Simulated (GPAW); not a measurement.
# Calculated records

STM contrast on honeycomb GeSe monolayer. The cell holds 2 atoms: 1 Se and 1 Ge. Cell: a = 3.667 Å, b = 3.667 Å, c = 19.447 Å, α = 90.0°, β = 90.0°, γ = 120.0°. Vacuum lies along c. The calculation used GPAW, PAW setups; slab in vacuum (and 1 further level or step) in GPAW 26.7.0, with mode pw, cutoff 400 eV, PBE, k mesh (9, 9), fermi-dirac smearing, smearing width 0.05 eV, nbands 200, dipole on, probe 6.8 Å, height 3.5 Å, vac 9 Å, STM (-0.5, 0.5) V in one of its runs. The work function, upper and lower face (Fermi level placed in the gap by the smearing) is 4.517 and 4.993 eV and the ionisation energy from the upper face (highest filled level on the mesh) is 5.61 eV. The electron affinity from the upper face (lowest empty Kohn-Sham level on the mesh) is 3.31 eV. The dipole along the normal is 0.0313 e Å. It took 2 runs, 62 s in all on 1 thread of Arm Neoverse V2, shared host (the runs of this entry). With plane waves and PBE the ionisation energy from the upper face is 5.61 eV and the Kohn-Sham electron affinity 3.31 eV. The two faces differ by 0.48 eV, the step that the slab's dipole makes (e p/(ε0 A) gives 0.49 eV), so the dipole layer is needed. The levels nearest the Fermi level on the mesh lie 2.30 eV apart, so the slab is gapped there: the smearing puts the Fermi level inside the gap, and from either face the ionisation energy is the work function plus 1.1 eV. Both are Kohn-Sham levels on the mesh, and semilocal gaps are too small, so the affinity tends to come out too large and the ionisation energy too small. The relaxation of atoms and cell ran in a fully periodic cell without the dipole layer, so the atoms of this polar layer felt a small spurious field. The layer's cell and atoms come from the relaxation; spin-orbit coupling and temperature are left out.

[Hosts, paths, dates, database ids (printed as entryN), source tags and the programs' standing remarks are cut or masked in the printed files.]
